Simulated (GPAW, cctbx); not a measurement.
# Reading charge transfer from structure factors

ZnCo2GeTe4, I-4 (no. 82), a = 5.9939 Å, b = 5.9939 Å, c = 11.9971 Å, α = 90.00°, β = 90.00°, γ = 90.00°.

```csv
atom,mult.,x,y,z
Te1,8,0.2179,0.2441,0.1277
Ge1,2,1/2,1/2,0
Zn1,2,1/2,0,1/4
Co1,2,0,1/2,1/4
Co2,2,0,0,0
```

The start was made by putting kin elements into a known structure type; the compound need not exist, or be stable, in this form.

Absolute values of the static structure factors of the conventional cell from DFT (PBE, GPAW) against free spherical atoms, in electrons:

| hkl | d (Å) | free atoms | crystal |
| --- | --- | --- | --- |
| 002 | 5.998 | 9.95 | 9.81 |
| 011 | 5.362 | 27.92 | 28.67 |
| 110 | 4.238 | 5.83 | 5.91 |
| 112 | 3.462 | 406.97 | 407.87 |
| 013 | 3.327 | 48.53 | 47.79 |
| 004 | 2.999 | 155.76 | 155.16 |
| 020 | 2.997 | 141.98 | 141.45 |
| 022 | 2.681 | 19.03 | 19.15 |
| 121 | 2.616 | 83.00 | 82.44 |
| 211 | 2.616 | 79.92 | 79.75 |

**Question.** Which way does charge move, and which reflections show it best?

Project each element's phase sum on the total phase. |F| rises if density moves to atoms that scatter in phase and falls if it moves to atoms that scatter against it; the rule is for low angles, since changes of shape take over beyond. Where all elements are in phase the terms compete, and the compactness of the donor's and the acceptor's density matters too.

| hkl | Te in phase | Ge in phase | Zn in phase | Co in phase | change (e) | (%) |
| --- | --- | --- | --- | --- | --- | --- |
| 002 | +0.3 | -2.0 | +2.0 | 0.0 | -0.13 | -1.3 |
| 011 | +0.8 | -1.6 | -1.2 | +2.8 | +0.74 | +2.7 |
| 110 | +0.1 | +2.0 | -2.0 | 0.0 | +0.08 | +1.3 |
| 112 | +6.8 | +1.0 | +1.0 | +2.0 | +0.90 | +0.2 |
| 013 | +0.8 | +1.7 | +1.1 | -2.8 | -0.74 | -1.5 |
| 004 | +8.0 | -2.0 | -2.0 | -4.0 | -0.60 | -0.4 |
| 020 | +7.7 | -2.0 | -2.0 | -4.0 | -0.53 | -0.4 |
| 022 | +0.4 | +1.4 | -1.4 | 0.0 | +0.12 | +0.6 |

Low-angle reflections that set elements apart and change by more than 0.05 e: 002, 011, 110, 013, 004, 020 and 022. The signs fit a gain of density on Co and a loss on Te, Ge and Zn. The best witness is 011, +2.7 %, where Co enters with +2.8. The real-space density agrees: Voronoi charges Te +0.07, Ge +0.08, Zn +0.15, Co -0.24 e. The shortest bond, Te–Co, has Δρ = +0.09 e/Å³ at its midpoint, a covalent bond charge. Limits: a ferromagnetic start is the only order tried, and the real ground state may be antiferromagnetic or insulating.

Wall times of the underlying runs (ZnCo2GeTe4), on shared hosts:

| program | run | level | atoms | k-mesh | cutoff | hardware | wall time |
| --- | --- | --- | --- | --- | --- | --- | --- |
| GPAW | relaxation | PBE, spin-polarised | 8 | 4×4×4 | 570 eV | 4 MPI ranks of Arm Neoverse V1 | 19 min |
| GPAW | SCF and density | PBE, spin-polarised | 8 | 5×5×5 | 450 eV | 4 MPI ranks of Arm Neoverse V1 | 1.8 min |
| cctbx | structure factors | – | – | – | – | 1 thread of Arm Neoverse V1 | 0.52 s |

Each time is that of one step. Some steps read the files of earlier runs, which need not all be listed here.

[Outputs are excerpts: Python notices, other lines and further rows are left out; steps that failed or that the build refused (PBEsol, TPSS) are not shown.]

[Logs are printed without paths, hosts, clocks, repeated set-up lines and the standing remarks that a program may print on its own settings, such as how far it seeks lower states.]
